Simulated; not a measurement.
# Dielectric response of KCl (110) films, part 2 of 3

Aim: the electronic and static ε of rocksalt KCl (110) from films of several thicknesses in a field.

Plane-wave DFT, PBE, built-in PAW (the session's first sound run).

So far. Step 13 (Single point, 16 atoms, units 8, field -0.05 V/Å): The dipole is -0.0822 e·Å, and the gap on the mesh 4.049 eV.

### Step 14. Response with the atoms held, 16 atoms, units 8

This step: plane-wave DFT, PBE, built-in PAW; response to a field along the normal, atoms held.

Local field over the applied field, running mean. From the potentials at -0.05 and 0.05 V/Å; running mean over 2.224 Å, taken twice. The local field over applied field by z:

z (Å), local field over applied field and a bar from the least value:
```
        4      0.999 ##############################
        5      0.993 ##############################
        6      0.956 ############################
        7      0.827 #####################
        8      0.613 ###########
        9      0.447 ##
       10      0.403 
       11      0.424 #
       12      0.442 ##
       13      0.439 ##
       14      0.433 ##
       15      0.432 #
       16      0.435 ##
       17      0.435 ##
       18      0.434 ##
       19      0.432 #
       20      0.435 ##
       21      0.442 ##
       22      0.437 ##
       23      0.412 
       24      0.408 
       25      0.505 #####
       26      0.709 ###############
       27      0.897 #########################
       28      0.979 #############################
       29      0.997 ##############################
```

The induced dipole is that of a conductor 10.64 Å thick.

### Step 15. Relaxing the film, 24 atoms, units 12

This step: plane-wave DFT, PBE, built-in PAW.

System of this step: KCl (110), 12 units. The cell holds 24 atoms: 12 K and 12 Cl. Its edges and angles: a = 4.448 Å, b = 6.290 Å, c = 42.462 Å, α = 90.0°, β = 90.0°, γ = 90.0°. It derives from KCl (rocksalt KCl). Vacuum lies along c.

Input file input.yaml:

```yaml
crystal:
  lattice:
    - [4.44770165, 0.0, 0.0]
    - [0.0, 6.29, 0.0]
    - [0.0, 0.0, 42.4623590951]
  atoms:
    - { symbol: K, position: [0.5, 0.5, 0.2119524254] }
    - { symbol: Cl, position: [0.5, 0.0, 0.2119524254] }
    - { symbol: K, position: [0.0, 0.0, 0.2643247117] }
    - { symbol: Cl, position: [0.0, 0.5, 0.2643247117] }
    - { symbol: K, position: [0.5, 0.5, 0.316696998] }
    - { symbol: Cl, position: [0.5, 0.0, 0.316696998] }
    - { symbol: K, position: [0.0, 0.0, 0.3690692843] }
    - { symbol: Cl, position: [0.0, 0.5, 0.3690692843] }
    - { symbol: K, position: [0.5, 0.5, 0.4214415706] }
    - { symbol: Cl, position: [0.5, 0.0, 0.4214415706] }
    - { symbol: K, position: [0.0, 0.0, 0.4738138569] }
    - { symbol: Cl, position: [0.0, 0.5, 0.4738138569] }
    - { symbol: K, position: [0.5, 0.5, 0.5261861431] }
    - { symbol: Cl, position: [0.5, 0.0, 0.5261861431] }
    - { symbol: K, position: [0.0, 0.0, 0.5785584294] }
    - { symbol: Cl, position: [0.0, 0.5, 0.5785584294] }
    - { symbol: K, position: [0.5, 0.5, 0.6309307157] }
    - { symbol: Cl, position: [0.5, 0.0, 0.6309307157] }
    - { symbol: K, position: [0.0, 0.0, 0.683303002] }
    - { symbol: Cl, position: [0.0, 0.5, 0.683303002] }
    - { symbol: K, position: [0.5, 0.5, 0.7356752883] }
    - { symbol: Cl, position: [0.5, 0.0, 0.7356752883] }
    - { symbol: K, position: [0.0, 0.0, 0.7880475746] }
    - { symbol: Cl, position: [0.0, 0.5, 0.7880475746] }
kpoints:
  mp_grid: { grid: [6, 4, 1] }
hamiltonian:
  xc: pbe
scf:
  occupations: { method: fixed }
  convergence: { dr2_threshold: 1.0e-09 }
efield:
  axis: 3
  dipole_correction: true
  ramp_position: 0.97
  ramp_width: 0.06
relax:
  f_tol: 0.003
  max_steps: 100
output:
  write_potential: true
  write_density: true
  volumetric_format: npy
```

Command:

```console
dft run input.yaml --threads 4 --pin off --max-ram 12288MiB --backend cpu --events-out ev --progress --plain --runs-dir out
```

Run time: 3.4 min. Hardware: 4 threads of Arm Neoverse V1, shared host; peak memory 3.1 GiB.

The steps of the relaxation:

| step | energy less that of the first step (eV) | largest force component (eV/Å) |
| --- | --- | --- |
| 1 | 0.0000 | 0.1618 |
| 2 | -0.0439 | 0.0867 |
| 3 | -0.0596 | 0.0120 |
| 4 | -0.0600 | 0.0063 |
| 5 | -0.0601 | 0.0016 |

Forces are held to the 4 operations that the run works with; a distortion that breaks them can't arise in this run.

The atoms that moved most (Å):

| atom | dx | dy | dz | length |
| --- | --- | --- | --- | --- |
| K3 | 0.000 | 0.000 | -0.320 | 0.320 |
| K21 | 0.000 | 0.000 | 0.320 | 0.320 |
| Cl4 | 0.000 | 0.000 | -0.274 | 0.274 |
| Cl22 | 0.000 | 0.000 | 0.274 | 0.274 |
| Cl2 | 0.000 | 0.000 | -0.266 | 0.266 |
| Cl24 | 0.000 | 0.000 | 0.266 | 0.266 |
| Cl6 | 0.000 | 0.000 | -0.201 | 0.201 |
| Cl20 | 0.000 | 0.000 | 0.201 | 0.201 |

Running mean over 2.224 Å of the planar mean; the ramp of the sawtooth is left out. Electron's electrostatic potential energy less the highest filled level against z:

| z (Å) | electron's electrostatic potential energy less the highest filled level (eV) |
| --- | --- |
| 4 | 5.80 |
| 5 | 5.80 |
| 6 | 5.77 |
| 7 | 5.30 |
| 8 | 2.23 |
| 9 | 0.979 |
| 10 | 0.730 |
| 11 | 1.01 |
| 12 | 1.39 |
| 13 | 1.09 |
| 14 | 1.12 |
| 15 | 1.07 |
| 16 | 1.10 |
| 17 | 1.19 |
| 18 | 1.04 |
| 19 | 1.20 |
| 20 | 1.03 |
| 21 | 1.19 |
| 22 | 1.07 |
| 23 | 1.12 |
| 24 | 1.13 |
| 25 | 1.07 |
| 26 | 1.21 |
| 27 | 1.02 |
| 28 | 1.15 |
| 29 | 1.04 |
| 30 | 1.32 |
| 31 | 1.18 |
| 32 | 0.855 |
| 33 | 0.794 |
| 34 | 1.29 |
| 35 | 4.10 |
| 36 | 5.71 |
| 37 | 5.79 |
| 38 | 5.80 |

The relaxation took 5 steps and lowered the energy by 0.060 eV; the largest force on the free atoms ends at 0.0016 eV/Å.

The gap is 4.40 eV, with the valence edge 5.80 eV and the conduction edge 1.40 eV under the upper vacuum level.

### Step 16. Side by side

Times are for 4 threads of Arm Neoverse V1, shared host. Results by setting:

| no. | units | gap by band count (eV) | ionisation energy, upper face (eV) | electron affinity, upper face (eV) | time | memory (GiB) |
| --- | --- | --- | --- | --- | --- | --- |
| 1 | 5 | 4.315 | 5.773 | 1.458 | 33 s | 1.2 |
| 2 | 8 | 4.380 | 5.801 | 1.421 | 83 s | 1.9 |
| 3 | 12 | 4.396 | 5.798 | 1.402 | 3.4 min | 3.1 |

The runs together. Table of valence density, planar mean by z:

| z (Å) | 5 (e/Å³) | 8 (e/Å³) | 12 (e/Å³) |
| --- | --- | --- | --- |
| 5.0 | 1.1e-5 | 1.4e-5 | 1.9e-5 |
| 5.5 | 4.2e-5 | 5.3e-5 | 7.4e-5 |
| 6.0 | 1.7e-4 | 2.1e-4 | 3.0e-4 |
| 6.5 | 6.8e-4 | 8.7e-4 | 0.00123 |
| 7.0 | 0.00284 | 0.00373 | 0.00538 |
| 7.5 | 0.0135 | 0.0181 | 0.0268 |
| 8.0 | 0.0714 | 0.0953 | 0.138 |
| 8.5 | 0.285 | 0.324 | 0.369 |
| 9.0 | 0.422 | 0.420 | 0.404 |
| 9.5 | 0.283 | 0.239 | 0.183 |
| 10.0 | 0.102 | 0.103 | 0.115 |
| 10.5 | 0.221 | 0.268 | 0.328 |
| 11.0 | 0.416 | 0.421 | 0.418 |
| 11.5 | 0.347 | 0.303 | 0.242 |
| 12.0 | 0.117 | 0.0967 | 0.0807 |
| 12.5 | 0.0983 | 0.117 | 0.156 |
| 13.0 | 0.314 | 0.345 | 0.387 |
| 13.5 | 0.421 | 0.414 | 0.392 |
| 14.0 | 0.256 | 0.220 | 0.167 |
| 14.5 | 0.0810 | 0.0835 | 0.0901 |
| 15.0 | 0.153 | 0.214 | 0.272 |
| 15.5 | 0.383 | 0.413 | 0.420 |
| 16.0 | 0.400 | 0.350 | 0.297 |
| 16.5 | 0.173 | 0.123 | 0.0984 |
| 17.0 | 0.118 | 0.105 | 0.140 |
| 17.5 | 0.338 | 0.319 | 0.369 |
| 18.0 | 0.414 | 0.418 | 0.402 |
| 18.5 | 0.228 | 0.249 | 0.188 |
| 19.0 | 0.0496 | 0.0867 | 0.0847 |
| 19.5 | 0.00974 | 0.188 | 0.239 |
| 20.0 | 0.00209 | 0.405 | 0.418 |
| 20.5 | 5.0e-4 | 0.369 | 0.329 |
| 21.0 | 1.2e-4 | 0.139 | 0.110 |
| 21.5 | 3.1e-5 | 0.0857 | 0.117 |
| 22.0 | 8.0e-6 | 0.267 | 0.347 |
| 22.5 | 2.1e-6 | 0.420 | 0.414 |
| 23.0 | 4.4e-7 | 0.305 | 0.217 |
| 23.5 | 0 | 0.111 | 0.0832 |
| 24.0 | 0 | 0.206 | 0.207 |
| 24.5 | 0 | 0.414 | 0.412 |
| 25.0 | 0 | 0.350 | 0.354 |
| 25.5 | 0 | 0.119 | 0.127 |
| 26.0 | 0 | 0.0224 | 0.102 |
| 26.5 | 0 | 0.00468 | 0.313 |

### Step 17. The relaxed film, single point, 24 atoms, units 12

Input file input.yaml:

```yaml
crystal:
  lattice:
    - [4.44770165, 0.0, 0.0]
    - [0.0, 6.29, 0.0]
    - [0.0, 0.0, 42.4623590951]
  atoms:
    - { symbol: K, position: [0.5, 0.5, 0.2078280833] }
    - { symbol: Cl, position: [0.5, 0.0, 0.205685651] }
    - { symbol: K, position: [0.0, 0.0, 0.2567906326] }
    - { symbol: Cl, position: [0.0, 0.5, 0.2578686186] }
    - { symbol: K, position: [0.5, 0.5, 0.3124932672] }
    - { symbol: Cl, position: [0.5, 0.0, 0.3119613125] }
    - { symbol: K, position: [0.0, 0.0, 0.3654678244] }
    - { symbol: Cl, position: [0.0, 0.5, 0.365743329] }
    - { symbol: K, position: [0.5, 0.5, 0.4195249739] }
    - { symbol: Cl, position: [0.5, 0.0, 0.4193653758] }
    - { symbol: K, position: [0.0, 0.0, 0.473059831] }
    - { symbol: Cl, position: [0.0, 0.5, 0.4731920604] }
    - { symbol: K, position: [0.5, 0.5, 0.526940173] }
    - { symbol: Cl, position: [0.5, 0.0, 0.5268079371] }
    - { symbol: K, position: [0.0, 0.0, 0.5804750291] }
    - { symbol: Cl, position: [0.0, 0.5, 0.5806346231] }
    - { symbol: K, position: [0.5, 0.5, 0.6345321785] }
    - { symbol: Cl, position: [0.5, 0.0, 0.6342566679] }
    - { symbol: K, position: [0.0, 0.0, 0.6875067343] }
    - { symbol: Cl, position: [0.0, 0.5, 0.6880386853] }
    - { symbol: K, position: [0.5, 0.5, 0.7432093671] }
    - { symbol: Cl, position: [0.5, 0.0, 0.742131381] }
    - { symbol: K, position: [0.0, 0.0, 0.7921719164] }
    - { symbol: Cl, position: [0.0, 0.5, 0.7943143475] }
kpoints:
  mp_grid: { grid: [6, 4, 1] }
hamiltonian:
  xc: pbe
scf:
  occupations: { method: fixed }
  convergence: { dr2_threshold: 1.0e-09 }
efield:
  axis: 3
  dipole_correction: true
  ramp_position: 0.97
  ramp_width: 0.06
output:
  eigenvalues: true
  dos: { projected: true, e_range: [-7, 7] }
  write_potential: true
  write_density: true
  volumetric_format: npy
checkpoint:
  write: end12.run
  compress: false
  write_wavefunctions: false
```

It took 68 s on 4 threads; peak memory 3.6 GiB; 4.5 min of CPU time.

Running mean over 2.224 Å of the planar mean; the ramp of the sawtooth is left out. Electron's electrostatic potential energy less the highest filled level against z:

| z (Å) | electron's electrostatic potential energy less the highest filled level (eV) |
| --- | --- |
| 4 | 5.80 |
| 5 | 5.80 |
| 6 | 5.77 |
| 7 | 5.30 |
| 8 | 2.23 |
| 9 | 0.979 |
| 10 | 0.729 |
| 11 | 1.01 |
| 12 | 1.39 |
| 13 | 1.09 |
| 14 | 1.12 |
| 15 | 1.07 |
| 16 | 1.10 |
| 17 | 1.19 |
| 18 | 1.04 |
| 19 | 1.20 |
| 20 | 1.03 |
| 21 | 1.19 |
| 22 | 1.07 |
| 23 | 1.12 |
| 24 | 1.13 |
| 25 | 1.07 |
| 26 | 1.21 |
| 27 | 1.02 |
| 28 | 1.15 |
| 29 | 1.04 |
| 30 | 1.32 |
| 31 | 1.18 |
| 32 | 0.855 |
| 33 | 0.794 |
| 34 | 1.29 |
| 35 | 4.10 |
| 36 | 5.71 |
| 37 | 5.79 |
| 38 | 5.80 |

The gap is 4.40 eV, with the valence edge 5.80 eV and the conduction edge 1.40 eV under the upper vacuum level.

### Step 18. Atoms held, 24 atoms, units 12, field 0.05 V/Å

input.yaml, as its differences from that of step 17:

```diff
@@ -36,3 +36,3 @@
   occupations: { method: fixed }
-  convergence: { dr2_threshold: 1.0e-09 }
+  convergence: { dr2_threshold: 1.0e-10 }
 efield:
@@ -42,5 +42,4 @@
   ramp_width: 0.06
+  amplitude: 0.05
 output:
-  eigenvalues: true
-  dos: { projected: true, e_range: [-7, 7] }
   write_potential: true
@@ -48,5 +47 @@
   volumetric_format: npy
-checkpoint:
-  write: end12.run
-  compress: false
-  write_wavefunctions: false
```

The job ended after 78 s (4 threads; peak memory 3.6 GiB; 5.1 min of CPU time).

The dipole is 0.122 e·Å, and the gap on the mesh 3.849 eV.

### Step 19. Single point, 24 atoms, units 12, field -0.05 V/Å

input.yaml, as its differences from that of step 18:

```diff
@@ -42,3 +42,3 @@
   ramp_width: 0.06
-  amplitude: 0.05
+  amplitude: -0.05
 output:
```

Wall time 78 s (4 threads); peak memory 3.6 GiB; 5.1 min of CPU time.

The dipole is -0.122 e·Å, and the gap on the mesh 3.849 eV.

### Step 20. Response with the atoms held, 24 atoms, units 12

This step: plane-wave DFT, PBE, built-in PAW; response to a field along the normal, atoms held.

Local field over the applied field, running mean. From the potentials at -0.05 and 0.05 V/Å; running mean over 2.224 Å, taken twice. Table of local field over applied field by z:

| z (Å) | local field over applied field |
| --- | --- |
| 4 | 0.999 |
| 5 | 0.991 |
| 6 | 0.947 |
| 7 | 0.805 |
| 8 | 0.589 |
| 9 | 0.435 |
| 10 | 0.404 |
| 11 | 0.427 |
| 12 | 0.442 |
| 13 | 0.438 |
| 14 | 0.433 |
| 15 | 0.433 |
| 16 | 0.435 |
| 17 | 0.435 |
| 18 | 0.434 |
| 19 | 0.435 |
| 20 | 0.434 |
| 21 | 0.434 |
| 22 | 0.434 |
| 23 | 0.434 |
| 24 | 0.434 |
| 25 | 0.435 |
| 26 | 0.435 |
| 27 | 0.434 |
| 28 | 0.432 |
| 29 | 0.435 |
| 30 | 0.442 |
| 31 | 0.437 |
| 32 | 0.412 |
| 33 | 0.408 |
| 34 | 0.503 |
| 35 | 0.707 |
| 36 | 0.895 |
| 37 | 0.979 |

The induced dipole is that of a conductor 15.80 Å thick.

### Step 21. Field on, atoms free, 24 atoms, units 12, field 0.05 V/Å

This step: plane-wave DFT, PBE, built-in PAW.

The same pair of relaxations in the field for this thickness.

input.yaml, as its differences from that of step 19:

```diff
@@ -42,3 +42,6 @@
   ramp_width: 0.06
-  amplitude: -0.05
+  amplitude: 0.05
+relax:
+  f_tol: 0.0006
+  max_steps: 70
 output:
```

The job ended after 2.8 min (4 threads; peak memory 3.1 GiB; 11 min of CPU time).

Step by step:

| step | energy less that of the first step (eV) | largest force component (eV/Å) |
| --- | --- | --- |
| 1 | 0.0000 | 0.0273 |
| 2 | -0.0015 | 0.0058 |
| 3 | -0.0015 | 0.0007 |
| 4 | -0.0015 | 0.0002 |

The run keeps the 4 symmetry operations that it works with, so distortions that break them were not tested.

The atoms that moved most (Å):

| atom | dx | dy | dz | length |
| --- | --- | --- | --- | --- |
| Cl24 | 0.000 | 0.000 | -0.011 | 0.011 |
| K23 | 0.000 | 0.000 | 0.011 | 0.011 |
| Cl2 | 0.000 | 0.000 | -0.010 | 0.010 |
| K1 | 0.000 | 0.000 | 0.009 | 0.009 |
| K19 | 0.000 | 0.000 | 0.008 | 0.008 |
| Cl6 | 0.000 | 0.000 | -0.007 | 0.007 |
| Cl20 | 0.000 | 0.000 | -0.007 | 0.007 |
| K5 | 0.000 | 0.000 | 0.006 | 0.006 |

The relaxed structure:

```xyz
24
Lattice="4.4477 0.0000 0.0000 0.0000 6.2900 0.0000 0.0000 0.0000 42.4624" Properties=species:S:1:pos:R:3
K     2.2239    3.1450    8.8342
Cl    2.2239    0.0000    8.7238
K     0.0000    0.0000   10.9041
Cl    0.0000    3.1450   10.9496
K     2.2239    3.1450   13.2754
Cl    2.2239    0.0000   13.2392
K     0.0000    0.0000   15.5213
Cl    0.0000    3.1450   15.5270
K     2.2239    3.1450   17.8191
Cl    2.2239    0.0000   17.8014
K     0.0000    0.0000   20.0919
Cl    0.0000    3.1450   20.0882
K     2.2239    3.1450   22.3793
Cl    2.2239    0.0000   22.3656
K     0.0000    0.0000   24.6541
Cl    0.0000    3.1450   24.6502
K     2.2239    3.1450   26.9472
Cl    2.2239    0.0000   26.9296
K     0.0000    0.0000   29.2015
Cl    0.0000    3.1450   29.2085
K     2.2239    3.1450   31.5586
Cl    2.2239    0.0000   31.5132
K     0.0000    0.0000   33.6481
Cl    0.0000    3.1450   33.7172
```

The relaxation took 4 steps and lowered the energy by 0.0015 eV; the largest force on the free atoms ends at 1.7e-4 eV/Å.

The dipole is 0.183 e·Å, and the gap on the mesh 4.178 eV.

### Step 22. Relaxing in the field, 24 atoms, units 12, field -0.05 V/Å

input.yaml, as its differences from that of step 21:

```diff
@@ -42,3 +42,3 @@
   ramp_width: 0.06
-  amplitude: 0.05
+  amplitude: -0.05
 relax:
```

Elapsed: 2.8 min, on 4 threads; peak memory 3.1 GiB.

Relaxation path:

| step | energy less that of the first step (eV) | largest force component (eV/Å) |
| --- | --- | --- |
| 1 | 0.0000 | 0.0273 |
| 2 | -0.0015 | 0.0058 |
| 3 | -0.0015 | 0.0007 |
| 4 | -0.0015 | 0.0002 |

The run keeps the 4 symmetry operations that it works with, so distortions that break them were not tested.

The atoms that moved most (Å):

| atom | dx | dy | dz | length |
| --- | --- | --- | --- | --- |
| Cl2 | 0.000 | 0.000 | 0.011 | 0.011 |
| K1 | 0.000 | 0.000 | -0.011 | 0.011 |
| Cl24 | 0.000 | 0.000 | 0.010 | 0.010 |
| K23 | 0.000 | 0.000 | -0.009 | 0.009 |
| K5 | 0.000 | 0.000 | -0.008 | 0.008 |
| Cl20 | 0.000 | 0.000 | 0.007 | 0.007 |
| Cl6 | 0.000 | 0.000 | 0.007 | 0.007 |
| K19 | 0.000 | 0.000 | -0.006 | 0.006 |

Final coordinates:

```xyz
24
Lattice="4.4477 0.0000 0.0000 0.0000 6.2900 0.0000 0.0000 0.0000 42.4624" Properties=species:S:1:pos:R:3
K     2.2239    3.1450    8.8142
Cl    2.2239    0.0000    8.7451
K     0.0000    0.0000   10.9037
Cl    0.0000    3.1450   10.9491
K     2.2239    3.1450   13.2609
Cl    2.2239    0.0000   13.2539
K     0.0000    0.0000   15.5151
Cl    0.0000    3.1450   15.5328
K     2.2239    3.1450   17.8083
Cl    2.2239    0.0000   17.8121
K     0.0000    0.0000   20.0831
Cl    0.0000    3.1450   20.0968
K     2.2239    3.1450   22.3705
Cl    2.2239    0.0000   22.3741
K     0.0000    0.0000   24.6432
Cl    0.0000    3.1450   24.6609
K     2.2239    3.1450   26.9411
Cl    2.2239    0.0000   26.9354
K     0.0000    0.0000   29.1869
Cl    0.0000    3.1450   29.2231
K     2.2239    3.1450   31.5583
Cl    2.2239    0.0000   31.5128
K     0.0000    0.0000   33.6282
Cl    0.0000    3.1450   33.7386
```

The relaxation took 4 steps and lowered the energy by 0.0015 eV; the largest force on the free atoms ends at 1.7e-4 eV/Å.

The dipole is -0.183 e·Å, and the gap on the mesh 4.178 eV.

### Step 23. Response with the atoms relaxed, 24 atoms, units 12

This step: plane-wave DFT, PBE, built-in PAW; response to a field along the normal, atoms relaxed.

Numbers from this step:

- equivalent conductor thickness p/(ε₀AE): 23.65 Å
- inner field over outer field: 0.1926
- local ε in the middle: 5.191

Local field over the applied field, running mean. From the potentials at -0.05 and 0.05 V/Å; running mean over 2.224 Å, taken twice. The local field over applied field by z:

| z (Å) | local field over applied field |
| --- | --- |
| 4 | 0.999 |
| 5 | 0.986 |
| 6 | 0.866 |
| 7 | 0.619 |
| 8 | 0.254 |
| 9 | 0.0468 |
| 10 | 0.119 |
| 11 | 0.249 |
| 12 | 0.274 |
| 13 | 0.155 |
| 14 | 0.102 |
| 15 | 0.178 |
| 16 | 0.225 |
| 17 | 0.192 |
| 18 | 0.159 |
| 19 | 0.159 |
| 20 | 0.181 |
| 21 | 0.196 |
| 22 | 0.191 |
| 23 | 0.168 |
| 24 | 0.150 |
| 25 | 0.176 |
| 26 | 0.219 |
| 27 | 0.202 |
| 28 | 0.139 |
| 29 | 0.120 |
| 30 | 0.204 |
| 31 | 0.305 |
| 32 | 0.184 |
| 33 | 0.0122 |
| 34 | 0.158 |
| 35 | 0.443 |
| 36 | 0.761 |
| 37 | 0.959 |

The induced dipole is that of a conductor 23.65 Å thick.

### Step 24. Electronic ε from the series

This step: plane-wave DFT, PBE, built-in PAW; permittivity from the thickness series, atoms held.

Each added layer adds t(1 − 1/ε) to the dipole term, so the slope against thickness gives ε without a choice of where the film ends.

This step gave:

```
slope                : 0.5652
intercept of the fit : 1.670 Å
ε of the interior    : 2.300
```

The equivalent conductor thickness by distance between the outer atoms:

| distance between the outer atoms (Å) | equivalent conductor thickness (Å) |
| --- | --- |
| 9.02 | 6.77 |
| 15.87 | 10.6 |
| 25.00 | 15.8 |

By hand, from the thinnest and the thickest film: slope = (15.797 − 6.768) / (24.995 − 9.018) = 0.565, so ε = 1/(1 − 0.565) = 2.30.

### Step 25. Static ε from the series

This step: plane-wave DFT, PBE, built-in PAW; permittivity from the thickness series, atoms relaxed.

The same fit for the relaxed films. The nearer its slope lies to 1, the more ε hangs on small errors.

Numbers from this step:

```
slope                : 0.8092
intercept of the fit : 3.426 Å
ε of the interior    : 5.240
```

The equivalent conductor thickness by distance between the outer atoms:

| distance between the outer atoms (Å) | equivalent conductor thickness (Å) |
| --- | --- |
| 9.02 | 10.7 |
| 24.99 | 23.6 |

By hand, from the thinnest and the thickest film: slope = (23.650 − 10.724) / (24.993 − 9.018) = 0.809, so ε = 1/(1 − 0.809) = 5.24. One nm of such a film has the capacitance of 3.9/5.24 = 0.74 nm of SiO₂ (its equivalent oxide thickness).

[end of part 2 of 3]

[Logs are printed without paths, hosts, clocks, repeated set-up lines and the standing remarks that a program may print on its own settings, such as how far it seeks lower states.]

[Hosts, paths, dates, database ids (printed as entryN), source tags and the programs' standing remarks are cut or masked in the printed files.]

[Maps of the electrostatic potential energy from the program leave out the sawtooth potential of an applied field or a dipole correction, so their vacuum need not be flat; planar profiles and work functions include it.]
